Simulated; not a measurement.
# Electron–phonon scattering in Ir-Rh-Ir stack of (111) layers

Question: is the lattice of Ir-Rh-Ir stack of (111) layers stable, and if so, what are its coupling constant and resistivity?

Method: DFT PBEsol, scalar-relativistic, plane waves, PAW; PAW set soft_1.

This is a report of a sequence of runs, with most program output left out.

**1. Starting point**

The cell holds 3 atoms: 2 Ir and 1 Rh. Cell: a = 2.687 Å, b = 2.687 Å, c = 15.388 Å, α = 90.0°, β = 90.0°, γ = 120.0°. Vacuum lies along c.

Coordinates:

```cif
data_structure
_symmetry_space_group_name_H-M 'P 1'
_symmetry_Int_Tables_number 1
_cell_length_a 2.6870
_cell_length_b 2.6870
_cell_length_c 15.3879
_cell_angle_alpha 90.000
_cell_angle_beta 90.000
_cell_angle_gamma 120.000
_cell_volume 96.22
loop_
_atom_site_label
_atom_site_type_symbol
_atom_site_fract_x
_atom_site_fract_y
_atom_site_fract_z
_atom_site_occupancy
Ir1 Ir 0.00000 0.00000 0.35742 1
Rh2 Rh 0.33333 0.66667 0.50000 1
Ir3 Ir 0.66667 0.33333 0.64258 1
```

**2. Relaxing cell and atoms**

The structure is brought to rest under this functional.

File input.yaml:

```yaml
crystal:
  lattice:
    - [2.68701, 0.0, 0.0]
    - [-1.3435, 2.32702, 0.0]
    - [0.0, 0.0, 15.38786]
  atoms:
    - { symbol: Ir, position: [0.0, 0.0, 0.35742457] }
    - { symbol: Rh, position: [0.33333333, 0.66666667, 0.5] }
    - { symbol: Ir, position: [0.66666667, 0.33333333, 0.64257543] }
  periodic: [true, true, false]
kpoints:
  mp_grid: { grid: [12, 12, 1] }
hamiltonian:
  xc: pbesol
  pseudopotentials: { kind: paw, paw: { folder: soft_1 }, xc_functional: pbe }
scf:
  occupations: { method: gaussian, width: 0.1 }
output:
  forces: true
  stress: true
  eigenvalues: true
relax:
  adjacent_minimum: "off"
  f_tol: 0.005
  max_steps: 80
  cell: { stress_2d_tol: 0.02 }
```

Command:

```bash
> dft run input.yaml --threads 4 --pin off --max-ram 12288MiB --backend cpu --events-out ev --progress --plain --runs-dir out
```

Run time: 16 s. Hardware: 4 threads of Arm Neoverse V2, shared host; peak memory 0.56 GiB; 62 s of CPU time.

Step by step:

| step | energy less that of the first step (eV) | largest force component (eV/Å) | volume (Å³) |
| --- | --- | --- | --- |
| 1 | 0.0000 | 0.5194 | 203.69 |
| 2 | 0.0478 | 0.9719 | 191.18 |
| 3 | -0.0776 | 0.0423 | 198.09 |
| 4 | -0.0787 | 0.0072 | 197.29 |
| 5 | -0.0787 | 0.0000 | 197.29 |
| 6* | -0.0779 | 0.0002 | 197.29 |

Relaxation steps marked * repeat the geometry before them on a plane-wave basis chosen anew for their cell, so energy and pressure can jump there. Relaxation step 2 was tried and not accepted.

The run keeps the 12 symmetry operations that it works with, so distortions that break them were not tested.

| cell as run | before | after | change |
| --- | --- | --- | --- |
| a (Å) | 2.687 | 2.644 | -1.6 % |
| b (Å) | 2.687 | 2.644 | -1.6 % |

The atoms that moved most (Å, along periodic axes as changes of fractional coordinates times the final cell, across vacuum about the mean position):

| atom | dx | dy | dz | length |
| --- | --- | --- | --- | --- |
| Ir3 | 0.000 | 0.000 | -0.023 | 0.023 |
| Ir1 | 0.000 | 0.000 | 0.023 | 0.023 |

Final coordinates:

```cif
data_structure
_symmetry_space_group_name_H-M 'P 1'
_symmetry_Int_Tables_number 1
_cell_length_a 2.6445
_cell_length_b 2.6445
_cell_length_c 32.5757
_cell_angle_alpha 90.000
_cell_angle_beta 90.000
_cell_angle_gamma 120.000
_cell_volume 197.29
loop_
_atom_site_label
_atom_site_type_symbol
_atom_site_fract_x
_atom_site_fract_y
_atom_site_fract_z
_atom_site_occupancy
Ir1 Ir 0.00000 0.00000 0.16955 1
Rh2 Rh 0.33333 0.66667 0.23619 1
Ir3 Ir 0.66667 0.33333 0.30282 1
```

Numbers from this step:

| Quantity | Value |
| --- | --- |
| metallic on mesh | yes |
| gap on the k-mesh | 0 eV |

The relaxation ends with a largest force component of 2.2e-4 eV/Å.

**3. Relaxing tightly for phonons**

Phonons are second derivatives about the minimum, so the remaining forces must be small: the thresholds are tightened.

input.yaml, the sections that differ from step 2:

```yaml
crystal:
  lattice:
    - [2.6444637259, -2.841e-06, 0.0]
    - [-1.3222294025, 2.2901741865, 0.0]
    - [0.0, 0.0, 32.5757230251]
  atoms:
    - { symbol: Ir, position: [0.0, 0.0, 0.1695538668] }
    - { symbol: Rh, position: [0.3333333333, 0.6666666667, 0.2361860086] }
    - { symbol: Ir, position: [0.6666666667, 0.3333333333, 0.3028181505] }
  periodic: [true, true, false]
scf:
  occupations: { method: methfessel_paxton, width: 0.2 }
relax:
  adjacent_minimum: "off"
  f_tol: 0.001
  max_steps: 60
  cell: { stress_2d_tol: 0.002 }
# kpoints, hamiltonian, output: as in step 2
```

The job ended after 14 s (4 threads; peak memory 0.56 GiB).

Little changed from the start: no atom moved by 0.005 Å and no cell edge by 0.1 %.

**4. Phonons by linear response: q 2×2×1, k 8×8×1**

Couplings are defined for a stable lattice alone, so phonons come first.

File input.yaml:

```yaml
crystal:
  lattice:
    - [2.6448755799, -2.8415e-06, 0.0]
    - [-1.3224353291, 2.2905308628, 0.0]
    - [0.0, 0.0, 32.5757230251]
  atoms:
    - { symbol: Ir, position: [0.0, 0.0, 0.1696018655] }
    - { symbol: Rh, position: [0.3333333333, 0.6666666667, 0.2361860086] }
    - { symbol: Ir, position: [0.6666666667, 0.3333333333, 0.3027701518] }
  periodic: [true, true, false]
kpoints:
  mp_grid: { grid: [8, 8, 1] }
hamiltonian:
  xc: pbesol
  pseudopotentials: { kind: paw, paw: { folder: soft_1 }, xc_functional: pbe }
scf:
  occupations: { method: methfessel_paxton, width: 0.2 }
output:
  eigenvalues: true
phonons:
  method: dfpt
  qmesh: [2, 2, 1]
  temperatures: { t_max: 1000, t_step: 50 }
  qpath:
    path:
      - [0.0, 0.0, 0.0]
      - [0.5, 0.0, 0.0]
      - [0.33333333, 0.33333333, 0.0]
      - [0.0, 0.0, 0.0]
    npoints: 10
```

The job ended after 1.9 min (4 threads; peak memory 1 GiB).

This step gave:

```
zero point energy                                                              : 0.08294 eV/cell
share of imaginary modes in the plain interpolation between solved wavevectors : 0
highest frequency, solved or plainly interpolated                              : 270.9 cm⁻¹
```

Solved on the 2×2×1 mesh alone; all other wavevectors are interpolated. Phonon branches along the path, in cm⁻¹:

| point | branch 1 | branch 2 | branch 3 | branch 4 | branch 5 | branch 6 | branch 7 | branch 8 | branch 9 |
| --- | --- | --- | --- | --- | --- | --- | --- | --- | --- |
| Γ | 0 | 0 | 0 | 59 | 59 | 119 | 140 | 140 | 247 |
| halfway | 66 | 88 | 98 | 112 | 135 | 138 | 158 | 213 | 221 |
| M | 99 | 119 | 121 | 124 | 156 | 177 | 184 | 207 | 271 |
| halfway | 102 | 116 | 131 | 140 | 158 | 179 | 200 | 202 | 262 |
| K | 111 | 111 | 134 | 166 | 166 | 166 | 196 | 239 | 239 |
| halfway | 74 | 104 | 108 | 113 | 145 | 146 | 171 | 214 | 223 |
| Γ | 0 | 0 | 0 | 59 | 59 | 119 | 140 | 140 | 247 |

Among the solved wavevectors the lowest mode, translations apart, is 58.9 cm⁻¹, so these are real on this k mesh.

**5. Electron–phonon run: q 2×2×1, k 8×8×1, scattering 12×12×1**

A first run on coarse meshes.

input.yaml: that of step 4 with these lines changed.

```diff
@@ -30 +30,6 @@
     npoints: 10
+  electrical_resistivity:
+    mesh: [12, 12, 1]
+    temperatures: [20.0, 50.0, 77.0, 100.0, 150.0, 200.0, 300.0, 400.0, 600.0, 800.0]
+  superconductivity: { mesh: [12, 12, 1], eliashberg_equations: false }
+  electron_occupations: "off"
```

It took 2.2 min on 4 threads; peak memory 1.6 GiB; 8.4 min of CPU time.

Numbers from this step:

```
cell height                          : 32.58 Å
sheet resistance 300K                : 114.1 Ω/square, mean in the plane
resistivity at 300 K                 : 37.17 μΩ cm, mean of the axes, of the whole cell with its vacuum
coupling constant λ                  : 0.5768
density of states at the Fermi level : 2.668 states/eV a spin and cell
log mean phonon energy ħω_log        : 15.97 meV
transport coupling constant λ_tr     : 0.7227, 0.7227, 0 (xx, yy, zz)
Drude plasma energy                  : 4.371, 4.371, 0 eV (xx, yy, zz), of the whole cell with its vacuum
second-moment phonon energy ħω₂      : 18.07 meV
```

Some points of the scattering mesh along the symmetry lines, up to three branches each (those of largest λ), at most 39 rows; the frequencies are those of the scattering step, which can differ from the solved and plainly interpolated ones; single rows converge slowly. Mode couplings:

| q1 | q2 | q3 | branch | ħω (meV) | λ_q | half width (meV) |
| --- | --- | --- | --- | --- | --- | --- |
| 0.1667 | 0 | 0 | 2 | 7.73 | 0.0934 | 0.0468 |
| 0.1667 | 0 | 0 | 4 | 11.89 | 0.103 | 0.123 |
| 0.1667 | 0 | 0 | 5 | 13.43 | 0.0751 | 0.114 |
| 0.4167 | 0 | 0 | 1 | 11.98 | 0.145 | 0.175 |
| 0.4167 | 0 | 0 | 2 | 14.12 | 0.116 | 0.194 |
| 0.4167 | 0 | 0 | 5 | 19.84 | 0.0852 | 0.281 |
| 0.4167 | 0.1667 | 0 | 1 | 12.7 | 0.179 | 0.242 |
| 0.4167 | 0.1667 | 0 | 5 | 19.59 | 0.0858 | 0.276 |
| 0.4167 | 0.1667 | 0 | 8 | 25.07 | 0.0636 | 0.335 |
| 0.1667 | 0.1667 | 0 | 1 | 9.17 | 0.0599 | 0.0422 |
| 0.1667 | 0.1667 | 0 | 3 | 13.36 | 0.0487 | 0.0729 |
| 0.1667 | 0.1667 | 0 | 9 | 27.59 | 0.0702 | 0.448 |

By its own test the run is not converged in the mesh. λ = 0.577 and 114 Ω per square at 300 K. The run's own test puts 26 % between its two finest meshes on the component of the resistivity at 300 K that moves most, so it is not converged. By the run's own test λ moves by 16 % between its two finest scattering meshes.

**6. Resistivity: q 3×3×1, k 9×9×1, scattering 18×18×1**

The next rung changes the q mesh, which sets the reach of the force constants and couplings; the k mesh of the density and its response; the scattering mesh, which samples the Fermi surface; the phonon self-energy between the q points, now taken in.

input.yaml, the sections that differ from step 5:

```yaml
kpoints:
  mp_grid: { grid: [9, 9, 1] }
phonons:
  method: dfpt
  qmesh: [3, 3, 1]
  temperatures: { t_max: 1000, t_step: 50 }
  qpath:
    path:
      - [0.0, 0.0, 0.0]
      - [0.5, 0.0, 0.0]
      - [0.33333333, 0.33333333, 0.0]
      - [0.0, 0.0, 0.0]
    npoints: 10
  electrical_resistivity:
    mesh: [18, 18, 1]
    temperatures: [20.0, 50.0, 77.0, 100.0, 150.0, 200.0, 300.0, 400.0, 600.0, 800.0]
  superconductivity: { mesh: [18, 18, 1] }
# crystal, hamiltonian, scf, output: as in step 5
```

It took 5.8 min on 4 threads; peak memory 2.6 GiB.

Numbers from this step:

```
zero point energy                                 : 0.08149 eV/cell
highest frequency, solved or plainly interpolated : 273.7 cm⁻¹
sheet resistance 300K                             : 113.4 Ω/square, mean in the plane
resistivity at 300 K                              : 36.95 μΩ cm, mean of the axes, of the whole cell with its vacuum
coupling constant λ                               : 0.5601
density of states at the Fermi level              : 2.575 states/eV a spin and cell
log mean phonon energy ħω_log                     : 16.15 meV
transport coupling constant λ_tr                  : 0.6673, 0.6673, 0 (xx, yy, zz)
Drude plasma energy                               : 4.394, 4.394, 0 eV (xx, yy, zz), of the whole cell with its vacuum
second-moment phonon energy ħω₂                   : 18.2 meV
```

The Eliashberg function α²F has structure finer than the step of the table below, so its rows give means over 1 meV, whole bins alone (the curve runs from 0.135 to 34.3 meV). Peaks (meV: height): α²F 10.1: 0.391, 14.7: 0.568, 16.5: 0.371, 17.9: 0.591, 18.7: 0.672, 24.6: 0.398, 27.0: 0.344; α²F tr 10.1: 0.493, 14.7: 0.680, 16.5: 0.596, 18.7: 0.923, 21.7: 0.441, 24.6: 0.405, 27.0: 0.364.

Eliashberg function α²F against phonon energy; means over each step:

| phonon energy (meV) | α²F | α²F tr |
| --- | --- | --- |
| 1 | 4.3e-5 | 2.0e-6 |
| 2 | 2.9e-4 | 1.9e-4 |
| 3 | 7.0e-4 | 3.6e-4 |
| 4 | 0.00139 | 8.1e-4 |
| 5 | 0.00247 | 0.00143 |
| 6 | 0.00478 | 0.00270 |
| 7 | 0.00831 | 0.00465 |
| 8 | 0.0161 | 0.00906 |
| 9 | 0.0262 | 0.0164 |
| 10 | 0.252 | 0.303 |
| 11 | 0.207 | 0.260 |
| 12 | 0.162 | 0.198 |
| 13 | 0.226 | 0.271 |
| 14 | 0.445 | 0.618 |
| 15 | 0.319 | 0.372 |
| 16 | 0.214 | 0.303 |
| 17 | 0.227 | 0.329 |
| 18 | 0.435 | 0.428 |
| 19 | 0.280 | 0.365 |
| 20 | 0.0912 | 0.125 |
| 21 | 0.174 | 0.235 |
| 22 | 0.181 | 0.258 |
| 23 | 0.115 | 0.124 |
| 24 | 0.208 | 0.214 |
| 25 | 0.218 | 0.217 |
| 26 | 0.198 | 0.233 |
| 27 | 0.261 | 0.271 |
| 28 | 0.140 | 0.114 |
| 29 | 0.0562 | 0.0535 |
| 30 | 0.0395 | 0.0415 |
| 31 | 0.0515 | 0.0560 |
| 32 | 0.102 | 0.107 |
| 33 | 0.0856 | 0.0851 |

The run reports squared frequencies that differ by up to 31 % between the solve mesh and the fine mesh. By its own test the run is not converged in the mesh. λ = 0.560 and 113 Ω per square at 300 K, against 0.577 and 114 in the run with q 2×2×1, k 8×8×1, scattering 12×12×1 (-2.9 % and -0.6 %). By the run's own test λ moves by 23 % between its two finest scattering meshes.

**7. Electron–phonon run: scattering mesh 24×24×1**

The next rung changes the scattering mesh, which samples the Fermi surface.

input.yaml: that of step 6 with these lines changed.

```diff
@@ -31,4 +31,4 @@
   electrical_resistivity:
-    mesh: [18, 18, 1]
+    mesh: [24, 24, 1]
     temperatures: [20.0, 50.0, 77.0, 100.0, 150.0, 200.0, 300.0, 400.0, 600.0, 800.0]
-  superconductivity: { mesh: [18, 18, 1] }
+  superconductivity: { mesh: [24, 24, 1] }
```

The job ended after 5.9 min (4 threads; peak memory 2.6 GiB).

Numbers from this step:

- sheet resistance 300K: 114.5 Ω/square, mean in the plane
- resistivity at 300 K: 37.31 μΩ cm, mean of the axes, of the whole cell with its vacuum
- coupling constant λ: 0.5409
- density of states at the Fermi level: 2.414 states/eV a spin and cell
- log mean phonon energy ħω_log: 15.94 meV
- transport coupling constant λ_tr: 0.6381, 0.6381, 0 (xx, yy, zz)
- Drude plasma energy: 4.483, 4.483, 0 eV (xx, yy, zz), of the whole cell with its vacuum
- second-moment phonon energy ħω₂: 18.02 meV

The run reports squared frequencies that differ by up to 31 % between the solve mesh and the fine mesh. By its own test the run is not converged in the mesh. λ = 0.541 and 114 Ω per square at 300 K, against 0.560 and 113 in the run with q 3×3×1, k 9×9×1, scattering 18×18×1 (-3.4 % and +1.0 %). By the run's own test λ moves by 10 % between its two finest scattering meshes.

**8. Coupling and resistivity: q 3×3×1, k 12×12×1, scattering 24×24×1**

The next rung changes the k mesh of the density and its response.

input.yaml: that of step 7 with these lines changed.

```diff
@@ -11,3 +11,3 @@
 kpoints:
-  mp_grid: { grid: [9, 9, 1] }
+  mp_grid: { grid: [12, 12, 1] }
 hamiltonian:
```

The mesh is denser.

Run time: 8.3 min. Hardware: 4 threads; peak memory 2.2 GiB.

This step gave:

| Quantity | Value |
| --- | --- |
| zero point energy | 0.08314 eV/cell |
| highest frequency, solved or plainly interpolated | 272.9 cm⁻¹ |
| sheet resistance 300K | 115 Ω/square, mean in the plane |
| resistivity at 300 K | 37.45 μΩ cm, mean of the axes, of the whole cell with its vacuum |
| coupling constant λ | 0.5372 |
| density of states at the Fermi level | 2.45 states/eV a spin and cell |
| log mean phonon energy ħω_log | 16.12 meV |
| transport coupling constant λ_tr | 0.6339, 0.6339, 0 (xx, yy, zz) |
| Drude plasma energy | 4.445, 4.445, 0 eV (xx, yy, zz), of the whole cell with its vacuum |
| second-moment phonon energy ħω₂ | 18.13 meV |

By its own test the run is not converged in the mesh. λ = 0.537 and 115 Ω per square at 300 K, against 0.560 and 113 in the run with q 3×3×1, k 9×9×1, scattering 18×18×1 (-4.1 % and +1.4 %).

**9. The ladder**

Times are for 4 threads of Arm Neoverse V2, shared host. Results by setting:

| no. | run | sheet resistance 300K (Ω/square, mean in the plane) | coupling constant λ | log mean phonon energy ħω_log (meV) | time | memory (GiB) |
| --- | --- | --- | --- | --- | --- | --- |
| 1 | q 2×2×1, k 8×8×1, scattering 12×12×1 | 114.1 | 0.5768 | 15.97 | 2.2 min | 1.6 |
| 2 | q 3×3×1, k 9×9×1, scattering 18×18×1 | 113.4 | 0.5601 | 16.15 | 5.8 min | 2.6 |
| 3 | q 3×3×1, k 9×9×1, scattering 24×24×1 | 114.5 | 0.5409 | 15.94 | 5.9 min | 2.6 |
| 4 | q 3×3×1, k 12×12×1, scattering 24×24×1 | 115 | 0.5372 | 16.12 | 8.3 min | 2.2 |

The runs together, line α²F. The Eliashberg function α²F, α²F by phonon energy; read off at these points:

| phonon energy (meV) | q 2×2×1, k 8×8×1, scattering 12×12×1 | q 3×3×1, k 9×9×1, scattering 18×18×1 | q 3×3×1, k 9×9×1, scattering 24×24×1 | q 3×3×1, k 12×12×1, scattering 24×24×1 |
| --- | --- | --- | --- | --- |
| 1.0 | 1.3e-4 | 2.7e-5 | 9.4e-5 | 9.3e-5 |
| 2.0 | 7.2e-4 | 2.9e-4 | 4.0e-4 | 4.0e-4 |
| 3.0 | 0.00149 | 6.7e-4 | 0.00113 | 0.00112 |
| 4.0 | 0.00284 | 0.00137 | 0.00196 | 0.00195 |
| 5.0 | 0.00540 | 0.00243 | 0.00303 | 0.00310 |
| 6.0 | 0.00961 | 0.00474 | 0.00433 | 0.00440 |
| 7.0 | 0.0197 | 0.00805 | 0.00645 | 0.00649 |
| 8.0 | 0.0433 | 0.0169 | 0.0168 | 0.0170 |
| 9.0 | 0.0583 | 0.0260 | 0.0208 | 0.0209 |
| 10.0 | 0.0998 | 0.348 | 0.349 | 0.0460 |
| 10.4 | 0.110 | 0.226 | 0.226 | 0.498 |
| 11.0 | 0.133 | 0.216 | 0.212 | 0.241 |
| 12.0 | 0.311 | 0.159 | 0.157 | 0.163 |
| 12.2 | 0.451 | 0.155 | 0.161 | 0.163 |
| 13.0 | 0.297 | 0.174 | 0.180 | 0.182 |
| 13.8 | 0.790 | 0.432 | 0.433 | 0.409 |
| 14.0 | 0.480 | 0.431 | 0.446 | 0.400 |
| 14.6 | 0.249 | 0.519 | 0.536 | 0.547 |
| 14.8 | 0.212 | 0.413 | 0.406 | 0.561 |
| 15.0 | 0.194 | 0.288 | 0.279 | 0.451 |
| 16.0 | 0.189 | 0.196 | 0.199 | 0.188 |
| 17.0 | 0.0919 | 0.222 | 0.215 | 0.242 |
| 18.0 | 0.116 | 0.527 | 0.479 | 0.519 |
| 18.5 | 0.153 | 0.639 | 0.572 | 0.506 |
| 19.0 | 0.202 | 0.148 | 0.127 | 0.112 |
| 19.6 | 0.921 | 0.0815 | 0.0603 | 0.0672 |
| 20.0 | 0.379 | 0.0868 | 0.0778 | 0.0850 |
| 21.0 | 0.174 | 0.156 | 0.144 | 0.157 |
| 22.0 | 0.276 | 0.156 | 0.140 | 0.128 |
| 23.0 | 0.0915 | 0.118 | 0.105 | 0.113 |
| 24.0 | 0.110 | 0.193 | 0.165 | 0.170 |
| 24.5 | 0.433 | 0.336 | 0.273 | 0.266 |
| 25.0 | 0.154 | 0.214 | 0.205 | 0.194 |
| 25.3 | 0.532 | 0.113 | 0.114 | 0.113 |
| 26.0 | 0.265 | 0.222 | 0.201 | 0.211 |
| 27.0 | 0.0205 | 0.295 | 0.274 | 0.266 |
| 28.0 | 0.241 | 0.140 | 0.105 | 0.101 |
| 29.0 | 0.0850 | 0.0534 | 0.0537 | 0.0534 |
| 30.0 | 0.0635 | 0.0360 | 0.0378 | 0.0380 |
| 31.0 | 0.111 | 0.0513 | 0.0482 | 0.0458 |
| 32.0 | 0.0686 | 0.0996 | 0.0955 | 0.0855 |
| 33.0 | 0.0649 | 0.0745 | 0.0739 | 0.0804 |

**10. Summary of results**

```
run                                             : PBEsol, q 3×3×1, k 12×12×1, scattering 24×24×1
coupling constant λ                             : 0.537
log mean phonon energy ħω_log                   : 16.1 meV
states at the Fermi level                       : 2.45 states/eV/spin/cell
sheet resistance at 300 K                       : 115 Ω per square
change between its two finest scattering meshes : λ 8 %
time of that run                                : 8.3 min
```

On the last rung that gave a resistivity at the base settings (q 3×3×1, k 12×12×1, scattering 24×24×1), Ir-Rh-Ir stack of (111) layers has λ = 0.54 and a phonon-limited sheet resistance of 115 Ω per square at 300 K. Across the runs of step 9 the sheet resistance 300K runs from 113.4 Ω/square, mean in the plane (q 3×3×1, k 9×9×1, scattering 18×18×1) to 115 Ω/square, mean in the plane (q 3×3×1, k 12×12×1, scattering 24×24×1), while the wall time spans a factor of 3.7. The coupling is moderate (λ = 0.54), so phonons raise the electrons' mass at the Fermi surface by about 54 %. Values of ρ(T) under 50 K rest on the softest modes, mostly interpolated ones, and are the least sure of the table. The high-temperature form ρ = 2π k_B T λ_tr/(ħ ε₀ ω_p²) gives 38.7 μΩ cm along x at 300 K, against 37.5 from the Boltzmann equation. By their share in the modes' patterns, Ir atoms take 74 % of λ. The three lowest branches give 48 % of λ. In the run quoted no mode is imaginary at the wavevectors of the 3×3×1 mesh; wavevectors off that mesh are interpolated. Only scattering by harmonic phonons counts; impurities, grain boundaries and thermal expansion are left out. The resistivity belongs to the whole cell, vacuum included; the sheet resistance is the quantity that does not depend on the vacuum. Spin–orbit coupling, left out here, matters for Ir. The PAW files were made for PBE; under other functionals the run regenerates their frozen core. The c of the given cell is the typed one; the program laid its own vacuum and ran the layer in a cell 32.6 Å high. The structure was built by hand as an ordered model, and its stability against other phases was not tested.

[Logs are printed without paths, hosts, clocks, repeated set-up lines and the standing remarks that a program may print on its own settings, such as how far it seeks lower states.]

[Hosts, paths, dates, database ids (printed as entryN), source tags and the programs' standing remarks are cut or masked in the printed files.]
